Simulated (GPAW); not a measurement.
# Calculated records

### ethane-1,2-diamine between two Au chains: converging a transmission

The cell holds 22 atoms: 10 Au, 2 N, 8 H and 2 C. Its edges and angles: a = 9.000 Å, b = 9.000 Å, c = 30.985 Å, α = 90.0°, β = 90.0°, γ = 90.0°. Regions: left lead, 5 atoms (5 Au); channel, 12 atoms (2 N, 8 H and 2 C); right lead, 5 atoms (5 Au). Vacuum lies along a and b. The structure is stacked along c, and the current runs across the ab planes.

| Item | Value |
| --- | --- |
| method | GPAW LCAO, PAW setups; Landauer transmission from Green's functions with principal layers (ASE), zero bias (and 1 further level or step) |
| program | GPAW 26.7.0 |
| settings of one run | DZP basis, PBE, grid spacing 0.18 Å, smearing width 0.1 eV, energies (-2, 2, 0.05) eV, broadening 0.0001 eV, 1×1×3 SCF mesh, 15 k-points along the leads, period 7.8 Å, temperature 500 K, bias (0.1, 0.2, 0.5, 1, 1.5, 2) V |
| cost | 18 runs, 19 min in all on 2 threads of Intel Xeon 6975P-C (Granite Rapids), shared host (the runs of this entry) |
| notes | The geometry was built from estimated bond lengths and not relaxed, so the numbers describe this model structure. Spin-orbit coupling is left out, which matters for the heavy atoms here. Semilocal functionals put molecular levels too near the Fermi level, so such conductances usually come out too high, and chain electrodes have a sharper density of states than real ones. The currents use the zero-bias T(E) throughout, which holds only while the bias is small against the distance to the nearest feature. |
| conductance at the base settings | 0.0461 G₀ |
| range over the lead periods between scatterer and principal layer (0 to 6) | 0.0415 to 0.0547 G₀ |
| range over the density threshold (1.0e-6 to 0.1) | 0.0454 to 0.0461 G₀ |
| range over the k-points along the lead (2 to 30) | 0.0459 to 0.0464 G₀ |
| range over the width of the vacuum box (5 to 13 Å) | 0.0461 to 0.0559 G₀ |

At the base settings the conductance, averaged at 500 K, is 0.0461 G₀. In the lead periods between scatterer and principal layer, the last two values still differ by over 3 %, so convergence isn't shown.

[Hosts, paths, dates, database ids (printed as entryN), source tags and the programs' standing remarks are cut or masked in the printed files.]
